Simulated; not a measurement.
## Random alloy of the zinc-blende AlAs-InAs line, x = 0.75 (64 atoms): geometry optimisation

How does random alloy of the zinc-blende AlAs-InAs line, x = 0.75 (64 atoms) relax, and what do bonds, charges and levels look like afterwards?

Calculated with an electronic-structure code; Kohn-Sham DFT, PBE, PAW (set soft_2), plane waves.

## Step 1: The starting structure

The cell holds 64 atoms: 8 Al, 32 As and 24 In. Cell: a = 12.150 Å, b = 12.150 Å, c = 12.150 Å, α = 90.0°, β = 90.0°, γ = 90.0°. It derives from AlAs and InAs (zinc-blende AlAs-InAs), repeated 2×2×2. Zinc-blende AlAs-InAs: 64 atoms, 24 of 32 Al sites given to In at random, cell and internal coordinates interpolated linearly between the end members (Vegard's rule); not relaxed, displaced by a Gaussian of 0.02 Å. Lattice constants are starting values near those of PBE.

What the set-up can't give: The host structure and its lattice constant were typed by rule, without a check against the phase diagram. Only the Γ point is sampled in the main run, in a cell whose shortest periodic width is 12 Å.

## Step 2: Single point at the start

The forces at the start show how far the geometry lies from a minimum of this functional.

input.yaml

```yaml
crystal:
  lattice:
    - [12.15, 0.0, 0.0]
    - [0.0, 12.15, 0.0]
    - [0.0, 0.0, 12.15]
  atoms:
    - { symbol: Al, position: [0.00267, 0.99899, 0.99913] }
    - { symbol: As, position: [0.12323, 0.12642, 0.12121] }
    - { symbol: In, position: [0.00287, 0.24875, 0.25053] }
    - { symbol: As, position: [0.12459, 0.37741, 0.37161] }
    - { symbol: In, position: [0.24947, 0.99937, 0.25187] }
    - { symbol: As, position: [0.37319, 0.12472, 0.37355] }
    - { symbol: Al, position: [0.25007, 0.25096, 0.99819] }
    - { symbol: As, position: [0.37688, 0.37648, 0.12583] }
    - { symbol: Al, position: [0.00148, 0.99887, 0.4998] }
    - { symbol: As, position: [0.12346, 0.12456, 0.62587] }
    - { symbol: In, position: [0.99886, 0.24935, 0.74887] }
    - { symbol: As, position: [0.12361, 0.3739, 0.87498] }
    - { symbol: Al, position: [0.24816, 0.00039, 0.75273] }
    - { symbol: As, position: [0.37622, 0.12468, 0.87354] }
    - { symbol: In, position: [0.24877, 0.25279, 0.50008] }
    - { symbol: As, position: [0.37395, 0.37531, 0.62846] }
    - { symbol: In, position: [0.0002, 0.50102, 0.00049] }
    - { symbol: As, position: [0.12442, 0.62312, 0.12442] }
    - { symbol: Al, position: [0.99966, 0.75097, 0.25138] }
    - { symbol: As, position: [0.12653, 0.87547, 0.37646] }
    - { symbol: In, position: [0.24876, 0.50206, 0.25084] }
    - { symbol: As, position: [0.37451, 0.6258, 0.37488] }
    - { symbol: In, position: [0.25186, 0.7525, 0.0036] }
    - { symbol: As, position: [0.3727, 0.87262, 0.12417] }
    - { symbol: In, position: [0.00026, 0.50144, 0.50052] }
    - { symbol: As, position: [0.12167, 0.6245, 0.62636] }
    - { symbol: In, position: [0.00038, 0.75125, 0.74963] }
    - { symbol: As, position: [0.12467, 0.87531, 0.87567] }
    - { symbol: Al, position: [0.25033, 0.5002, 0.7489] }
    - { symbol: As, position: [0.37562, 0.6252, 0.87686] }
    - { symbol: In, position: [0.25197, 0.7503, 0.49938] }
    - { symbol: As, position: [0.37395, 0.8757, 0.62513] }
    - { symbol: In, position: [0.49943, 7.0e-05, 0.99898] }
    - { symbol: As, position: [0.62615, 0.12426, 0.12702] }
    - { symbol: In, position: [0.50066, 0.25098, 0.2482] }
    - { symbol: As, position: [0.62528, 0.37622, 0.37343] }
    - { symbol: In, position: [0.74956, 5.0e-05, 0.24774] }
    - { symbol: As, position: [0.87552, 0.12639, 0.37359] }
    - { symbol: In, position: [0.75058, 0.24784, 0.99994] }
    - { symbol: As, position: [0.87234, 0.37685, 0.12567] }
    - { symbol: In, position: [0.49996, 0.99872, 0.5021] }
    - { symbol: As, position: [0.62824, 0.12194, 0.62703] }
    - { symbol: In, position: [0.50268, 0.25056, 0.74803] }
    - { symbol: As, position: [0.62642, 0.3747, 0.87401] }
    - { symbol: In, position: [0.74798, 0.00091, 0.75131] }
    - { symbol: As, position: [0.87397, 0.12586, 0.87312] }
    - { symbol: In, position: [0.75132, 0.25008, 0.49969] }
    - { symbol: As, position: [0.87483, 0.37643, 0.62624] }
    - { symbol: Al, position: [0.50087, 0.50023, 0.00013] }
    - { symbol: As, position: [0.62602, 0.62538, 0.12612] }
    - { symbol: Al, position: [0.49949, 0.74599, 0.25171] }
    - { symbol: As, position: [0.6286, 0.87573, 0.37484] }
    - { symbol: In, position: [0.74978, 0.4998, 0.25003] }
    - { symbol: As, position: [0.87315, 0.62415, 0.37336] }
    - { symbol: In, position: [0.75041, 0.74951, 0.00082] }
    - { symbol: As, position: [0.87471, 0.87662, 0.12535] }
    - { symbol: In, position: [0.50361, 0.49688, 0.49894] }
    - { symbol: As, position: [0.62648, 0.62916, 0.62459] }
    - { symbol: In, position: [0.50007, 0.74963, 0.75219] }
    - { symbol: As, position: [0.62453, 0.87612, 0.87447] }
    - { symbol: In, position: [0.74791, 0.50052, 0.75083] }
    - { symbol: As, position: [0.87713, 0.62482, 0.87398] }
    - { symbol: In, position: [0.75093, 0.7504, 0.50046] }
    - { symbol: As, position: [0.87488, 0.87691, 0.62561] }
kpoints:
  mp_grid: { grid: [1, 1, 1] }
hamiltonian:
  xc: pbe
scf:
  occupations: { method: fermi_dirac, width: 0.025 }
output:
  forces: true
```

Command:

```
$ dft run input.yaml --threads 4 --pin off --max-ram 8192MiB --backend cpu --events-out ev --progress --plain --runs-dir out
```

What it wrote:

```text
Engine: dft, x86_64-unknown-linux-gnu
Pseudopotentials: kind: paw
Pseudopotential: Al, paw, valence charge 3, recommended cutoff 420 eV (normal), Al.paw
Pseudopotential: As, paw, valence charge 15, recommended cutoff 420 eV (normal), As.paw
Pseudopotential: In, paw, valence charge 13, recommended cutoff 420 eV (normal), In.paw
Functional definition: PBE
  parameter kappa = 0.804
  parameter beta = 0.066725
  exchange = pbe_x(kappa = kappa, mu = beta*pi^2/3)
  correlation = pbe_c(beta = beta)
Crystal: 64 atoms, lattice volume = 1793.613 Å³
Basis set: ecut = 420 eV, 35033 PW (Γ), exchange–correlation on 180×180×180 points (8 copies of the dense FFT grid, shifted against one another)
Bands: 472, of which v1, the nominal top of the filled ones, is band 408 counted from 1 (407 counted from 0)
Symmetry: 1 space group operations
Space group: P1 (ITA 1), of the structure as read, at distance tolerance 1.2e-4 Å
k-points: 1
Non-local potential: Al, projectors of the file, l = 0: 2, l = 1: 2, l = 2: 1
Non-local potential: As, projectors of the file, l = 0: 2, l = 1: 2, l = 2: 3, l = 3: 1
Non-local potential: In, projectors of the file, l = 0: 2, l = 1: 2, l = 2: 2, l = 3: 2
PAW form: soft (Blöchl's): semilocal exchange-correlation on the pseudo side does not see the compensation charge
PAW one-centre angular grid: Al, 110 points (default); XC on 64 Gauss nodes
PAW one-centre angular grid: As, 590 points (default); XC on 64 Gauss nodes
PAW one-centre angular grid: In, 590 points (default); XC on 64 Gauss nodes
Initial density: superposition of atomic densities (neutral atoms: chi_scale 0, normalization atom), corrected by the library's trained network
Initial wavefunctions: pseudopotential atomic-orbital guess
Functional: x = pbe(κ = 0.804, μ = 0.219515), c = pbe(β = 0.066725)
SCF iter   1: F=—  HF=-294056.567710 eV  |F-HF|=—  |Δ(HF+E_count)|=         —  Δρ=1.51e-3  dr2=9.52e-2  ethr=1.77e-3  ⟨swp⟩=6.0  Hψ=1810  notcnv=0  defer=16
preconditioner: auto → LDOS  [insulator: Δε(μ)=0.975 eV  Ē_g=12.509 eV  σ=0.025 eV  W_gap=0.50  n_scr=436 (ndim 8)  ℏωp=19.5 eV  f_vac=0.093  D(μ)=50.36/eV (n_scr^D=340)  ε∞_Penn≈3.4  β→1.0]
SCF iter   2: F=—  HF=-294056.536905 eV  |F-HF|=—  |Δ(HF+E_count)|=   3.08e-2  Δρ=5.70e-4  dr2=8.59e-3  ethr=1.17e-5  ⟨swp⟩=2.0  Hψ=797  notcnv=0  defer=59
SCF iter   3: F=—  HF=-294056.538688 eV  |F-HF|=—  |Δ(HF+E_count)|=   1.78e-3  Δρ=3.64e-4  dr2=5.48e-3  ethr=1.05e-6  ⟨swp⟩=2.0  Hψ=822  notcnv=0  defer=59
SCF iter   4: F=—  HF=-294056.536857 eV  |F-HF|=—  |Δ(HF+E_count)|=   1.83e-3  Δρ=1.35e-4  dr2=1.53e-3  ethr=6.72e-7  ⟨swp⟩=2.0  Hψ=822  notcnv=0  defer=59
SCF iter   5: F=—  HF=-294056.536710 eV  |F-HF|=—  |Δ(HF+E_count)|=   1.47e-4  Δρ=7.09e-5  dr2=4.40e-4  ethr=1.88e-7  ⟨swp⟩=2.0  Hψ=510  notcnv=0  defer=59
SCF iter   6: F=—  HF=-294056.536623 eV  |F-HF|=—  |Δ(HF+E_count)|=   8.74e-5  Δρ=4.92e-5  dr2=1.19e-4  ethr=5.39e-8  ⟨swp⟩=2.0  Hψ=788  notcnv=0  defer=59
SCF iter   7: F=—  HF=-294056.536603 eV  |F-HF|=—  |Δ(HF+E_count)|=   1.99e-5  Δρ=1.49e-5  dr2=9.85e-6  ethr=1.46e-8  ⟨swp⟩=2.0  Hψ=817  notcnv=0  defer=59
SCF iter   8: F=—  HF=-294056.538227 eV  |F-HF|=—  |Δ(HF+E_count)|=   1.62e-3  Δρ=5.18e-6  dr2=2.42e-6  ethr=1.21e-9  ⟨swp⟩=2.0  Hψ=822  notcnv=0  defer=59
SCF iter   9: F=—  HF=-294056.538227 eV  |F-HF|=—  |Δ(HF+E_count)|=   1.94e-7  Δρ=2.82e-6  dr2=1.08e-6  ethr=2.96e-10  ⟨swp⟩=2.0  Hψ=822  notcnv=0  defer=59
SCF iter  10: F=—  HF=-294056.538227 eV  |F-HF|=—  |Δ(HF+E_count)|=   1.38e-7  Δρ=1.86e-6  dr2=3.74e-7  ethr=1.33e-10  ⟨swp⟩=2.0  Hψ=478  notcnv=0  defer=59
SCF iter  11: F=-294056.538227 eV  HF=-294056.538227 eV  |F-HF|=5.01e-8  |Δ(HF+E_count)|=   5.35e-8  Δρ=9.70e-7  dr2=5.85e-8  ethr=1.23e-11  ⟨swp⟩=2.0  Hψ=1315  notcnv=0
SCF 1 converged in 11 iterations: F = -294056.538227 eV  dr2 = 5.85e-8
  greatest PAW one-centre occupation: 0.999 electrons in one spin orbital (limit 2), on the As atom at site 3 (counted from 0), in its partial waves of l = 2
SCF converged after 11 iterations
Free energy (F): -294056.538227 eV
Harris-Foulkes:  -294056.538227 eV  (|F-HF|=5.01e-8)
Internal energy: -294056.442080 eV  (E = F + TS)
E sigma→0 (E₀):  -294056.490153 eV
Entropy (-TS):   -0.096147 eV (-1.502 meV/atom)
Fermi energy:    6.866356 eV
--- Per-component energies (eV) ---
  E_band       = -10136.832280
  E_kinetic    = 9308.048856
  E_local      = -101692.221530  (includes V_loc(G=0)·N_el)
  E_nonlocal   = -12565.061412
  E_hartree    = 49926.667492
  E_xc         = -8006.104648
  E_vxc        = -5133.361856  (∫ρ·V_xc dr)
  E_paw        = -162195.873554  (= ΣΔE_a)
  E_vpaw       = 92.422866  (= ΣTr[D̂ρ^β])
  E_aug_tail   = 0.000877  (compensation charges beyond the density's cutoff)
  E_ewald      = -68831.898161
  E_smearing   = -0.096147  (= −TS)
  E_closure    = 0.000000  (closes the sum)
  Σ components = -294056.538227   (vs F -294056.538227, Δ=0.00e0)
--- Forces (eV/Å), atoms counted from 1 ---
  atom   1  Al    -0.23104038     0.10686116    -0.02811801
  atom   2  As     0.33720442    -0.19640657    -0.94754825
  atom   3  In    -0.29407872     0.17543604    -0.24384914
  atom   4  As    -0.01522041    -0.07192186     0.37215516
  atom   5  In    -0.09595142     0.09419034    -0.42104942
  atom   6  As     0.26051147     0.19859317     0.23974078
  atom   7  Al     0.08542248    -0.01902838     0.01550522
  atom   8  As    -0.23863915     0.06283272    -1.27615230
  atom   9  Al    -0.11763894     0.09670548     0.04427299
  atom  10  As     0.16723234    -1.10729402    -0.17844494
  atom  11  In     0.05800022     0.05400648     0.06949957
  atom  12  As     1.21105433     0.11973988    -0.05583031
  atom  13  Al     0.07419450     0.00528378    -0.13347601
  atom  14  As    -1.21396237     0.15631862    -0.00356325
[...]
atom  63  In     0.21753180     0.10123165    -0.09405980
  atom  64  As     0.56593263     0.53820861    -0.60772576
  max |Σ_I F_I| component: 3.10e-5 eV/Å
```

Run time: 18 s. Hardware: 4 threads of Intel Xeon Platinum 8488C (Sapphire Rapids), shared host; peak memory 2.7 GiB.

In the SCF lines HF is the Harris–Foulkes energy and dr2 the Hartree energy of the density residual, in eV; the loop may stop once dr2 is under the threshold and the program's other checks hold. Hψ counts applications of the Hamiltonian.

Numbers from this run:

```
free energy            : -294056.5382 eV
free energy per atom   : -4594.6334 eV/atom
SCF cycles             : 11
r.m.s. force component : 0.4293 eV/Å
longest force          : 1.458 eV/Å
Fermi energy           : 6.866 eV
```

The r.m.s. force component of 0.43 eV/Å sets the starting point.

Length of the force by element and coordination:

```
element  coordination  atoms  mean length of the force (eV/Å)  spread   least   most
     Al           all      8                            0.173  0.0866  0.0438  0.301
     As           all     32                            0.929   0.396   0.162   1.46
     In           all     24                            0.283   0.149  0.0823  0.704
```

## Step 3: Cell and atoms relaxed

The cell is relaxed with the atoms, since the starting lattice needn't suit this functional.

Changes to input.yaml since step 2:

```diff
@@ -15 +15,5 @@
   forces: true
+relax:
+  f_tol: 0.04
+  max_steps: 150
+  cell: {}
```

What it wrote:

```text
[...]
Crystal: 64 atoms, lattice volume = 1793.613 Å³
Basis set: ecut = 420 eV, 35033 PW (Γ), exchange–correlation on 180×180×180 points (8 copies of the dense FFT grid, shifted against one another)
Bands: 490, of which v1, the nominal top of the filled ones, is band 408 counted from 1 (407 counted from 0)
Symmetry: 1 space group operations
[...]
k-points: 1
[...]
SCF iter   1: F=—  HF=-294056.570472 eV  |F-HF|=—  |Δ(HF+E_count)|=         —  Δρ=1.50e-3  dr2=9.54e-2  ethr=1.77e-3  ⟨swp⟩=6.0  Hψ=1890  notcnv=0  defer=20
[...]
SCF iter  11: F=-294056.538227 eV  HF=-294056.538227 eV  |F-HF|=4.87e-8  |Δ(HF+E_count)|=   5.19e-8  Δρ=9.66e-7  dr2=5.71e-8  ethr=1.23e-11  ⟨swp⟩=2.0  Hψ=1317  notcnv=0
SCF 1 converged in 11 iterations: F = -294056.538227 eV  dr2 = 5.71e-8
[...]
relax step   1: F+E_penalty+E_count = -294056.53822672 eV  Δ(F+E_penalty+E_count) = +0.000e0 eV  max|allowed force component| = 1.365e0 eV/Å  Δτ_max = 0.0000 Å  P = +1.221 GPa  Ω = 1793.613 Å³  (11 SCF iters, dr2 threshold 1.00e-7 eV, accepted)
[... from here on, the SCF cycles and remarks between the steps are left out ...]
relax step   2: F+E_penalty+E_count = -294058.94768994 eV  Δ(F+E_penalty+E_count) = -2.409e0 eV  max|allowed force component| = 1.840e-1 eV/Å  Δτ_max = 0.1949 Å  P = -0.621 GPa  Ω = 1840.269 Å³  energy of the carried Pulay correction = -9.168e-3 eV  (10 SCF iters, dr2 threshold 6.40e-6 eV, accepted)
relax step   3: F+E_penalty+E_count = -294059.06212563 eV  Δ(F+E_penalty+E_count) = -1.144e-1 eV  max|allowed force component| = 1.414e-1 eV/Å  Δτ_max = 0.0707 Å  P = +0.046 GPa  Ω = 1814.761 Å³  energy of the carried Pulay correction = -4.185e-3 eV  (8 SCF iters, dr2 threshold 2.12e-6 eV, accepted)
relax step   4: F+E_penalty+E_count = -294059.09021036 eV  Δ(F+E_penalty+E_count) = -2.808e-2 eV  max|allowed force component| = 3.057e-2 eV/Å  Δτ_max = 0.0284 Å  P = -0.002 GPa  Ω = 1816.180 Å³  energy of the carried Pulay correction = -4.464e-3 eV  (8 SCF iters, dr2 threshold 1.25e-6 eV, accepted)
relax step   5: F+E_penalty+E_count = -294059.09642122 eV  Δ(F+E_penalty+E_count) = -6.211e-3 eV  max|allowed force component| = 4.885e-2 eV/Å  Δτ_max = 0.0164 Å  P = -0.018 GPa  Ω = 1816.138 Å³  energy of the carried Pulay correction = -4.456e-3 eV  (9 SCF iters, accepted)
relax step   6: F+E_penalty+E_count = -294059.09514190 eV  Δ(F+E_penalty+E_count) = +1.279e-3 eV  max|allowed force component| = 4.122e-2 eV/Å  Δτ_max = 0.0208 Å  P = -0.013 GPa  Ω = 1815.543 Å³  energy of the carried Pulay correction = -4.339e-3 eV  (6 SCF iters, dr2 threshold 1.49e-7 eV, rejected (line search))
relax step   7: F+E_penalty+E_count = -294059.09974269 eV  Δ(F+E_penalty+E_count) = -3.321e-3 eV  max|allowed force component| = 7.572e-3 eV/Å  Δτ_max = 0.0100 Å  P = +0.000 GPa  Ω = 1815.365 Å³  energy of the carried Pulay correction = -4.304e-3 eV  (9 SCF iters, accepted)
relax step   8: F+E_penalty+E_count = -294059.10434405 eV  Δ(F+E_penalty+E_count) = -4.601e-3 eV  max|allowed force component| = 7.570e-3 eV/Å  Δτ_max = 0.0000 Å  P = -0.001 GPa  Ω = 1815.365 Å³  stress off target by 1.11e-2 GPa  SCF on the basis re-selected at this cell (its energy is not comparable with the rows above)  (5 SCF iters)
basis re-selected at this cell: Δ(F+E_penalty+E_count) = -4.601e-3 eV, ΔP = -0.001 GPa vs the last step (what re-selecting the basis moved, of the pressure what is left beyond the Pulay correction that the steps carried, after the strain that the cell walked since its last selection, [...]
SCF converged after 5 iterations
Free energy (F): -294059.104344 eV
[...]
Internal energy: -294059.062720 eV  (E = F + TS)
E sigma→0 (E₀):  -294059.083532 eV
Entropy (-TS):   -0.041624 eV (-0.650 meV/atom)
Fermi energy:    6.686986 eV
[...]
--- Forces (eV/Å), atoms counted from 1 ---
  atom   1  Al    -0.00525066     0.00013587    -0.00189515
  atom   2  As     0.00379746     0.00085821    -0.00092626
  atom   3  In    -0.00420495     0.00116182    -0.00208160
  atom   4  As     0.00546190    -0.00154591     0.00315493
  atom   5  In    -0.00310015     0.00085067     0.00012613
  atom   6  As     0.00357189     0.00011927    -0.00156267
  atom   7  Al    -0.00089983    -0.00221619    -0.00102226
  atom   8  As     0.00101527    -0.00337723    -0.00042762
  atom   9  Al    -0.00573761    -0.00065314    -0.00342494
  atom  10  As     0.00176737    -0.00076210     0.00106350
  atom  11  In     0.00097137     0.00006607    -0.00100947
  atom  12  As    -0.00024427    -0.00036521    -0.00094557
  atom  13  Al    -0.00474934    -0.00032997    -0.00237670
  atom  14  As     0.00245482    -0.00236251     0.00110230
[...]
atom  63  In    -0.00438162     0.00057932    -0.00052713
  atom  64  As     0.00358767    -0.00159738     0.00234106
  max |Σ_I F_I| component: 4.85e-7 eV/Å
--- Stress (GPa, compression-positive) ---
        0.000630      -0.004572      -0.002333
       -0.004573      -0.003644      -0.007048
       -0.002333      -0.007048       0.000684
  P = ⅓ Tr σ = -0.0008 GPa (-0.008 kbar)
--- Relaxed structure (7 steps of the walk, 6 accepted, 1 SCFs on fresh bases) ---
  F+E_penalty+E_count = -294059.10434405 eV   max|allowed force component| = 7.570e-3 eV/Å   (the final SCF, on the basis selected at the relaxed cell)
  cell:  # Å, volume = 1815.3648 Å³
    - [12.220729, -0.053846, -0.051555]
    - [-0.053846, 12.185971, -0.056416]
    - [-0.051555, -0.056416, 12.190801]
  atoms:
    - { symbol: Al, position: [0.00484775, 0.999763, 0.999330] }
    - { symbol: As, position: [0.128066, 0.126499, 0.110686] }
    - { symbol: In, position: [0.00264455, 0.244873, 0.247346] }
    - { symbol: As, position: [0.128559, 0.375571, 0.374464] }
[...]
- { symbol: As, position: [0.883142, 0.880989, 0.618460] }
```

Run time: 1.9 min. Hardware: 4 threads; peak memory 2.8 GiB; 7.2 min of CPU time.

Step by step:

```
step  energy less that of the first step (eV)  largest force component (eV/Å)  pressure (GPa)  volume (Å³)
   1                                   0.0000                          1.3649            1.22      1793.61
   2                                  -2.4095                          0.1840           -0.62      1840.27
   3                                  -2.5239                          0.1414            0.05      1814.76
   4                                  -2.5520                          0.0306            0.00      1816.18
   5                                  -2.5582                          0.0488           -0.02      1816.14
   6                                  -2.5569                          0.0412           -0.01      1815.54
   7                                  -2.5615                          0.0076            0.00      1815.36
  8*                                  -2.5661                          0.0076            0.00      1815.36
```

Relaxation steps marked * repeat the geometry before them on a plane-wave basis chosen anew for their cell, so energy and pressure can jump there. Relaxation step 6 was tried and not accepted.

```
     cell as run  before   after  change
           a (Å)  12.150  12.221  +0.6 %
           b (Å)  12.150  12.186  +0.3 %
           c (Å)  12.150  12.191  +0.3 %
           α (°)   90.00   90.53  +0.6 %
           β (°)   90.00   90.48  +0.5 %
           γ (°)   90.00   90.50  +0.6 %
volume (Å³/atom)   28.03   28.37  +1.2 %
```

The atoms that moved most (Å, as changes of fractional coordinates times the final cell):

```
atom      dx      dy      dz  length
As50  -0.209  -0.010  -0.042   0.213
As56   0.203  -0.003  -0.027   0.205
As26   0.162  -0.065   0.104   0.203
 As8  -0.056  -0.033  -0.191   0.202
As46   0.121  -0.075   0.136   0.196
As14  -0.194  -0.008   0.018   0.195
As54   0.127   0.111  -0.080   0.187
As12   0.186   0.016   0.007   0.186
```

The relaxation changed the energy by -40.1 meV/atom, and atoms moved by 0.12 Å r.m.s., 0.21 Å at most.

[end of part 1 of 3]

[Long decimals in the printed logs are rounded to 6 places.]

[Logs are printed without paths, hosts, clocks, repeated set-up lines and the standing remarks that a program may print on its own settings, such as how far it seeks lower states.]

[Hosts, paths, dates, database ids (printed as entryN), source tags and the programs' standing remarks are cut or masked in the printed files.]

[A walk said to have stopped at its limit may instead have ended on an SCF cycle that didn't converge.]
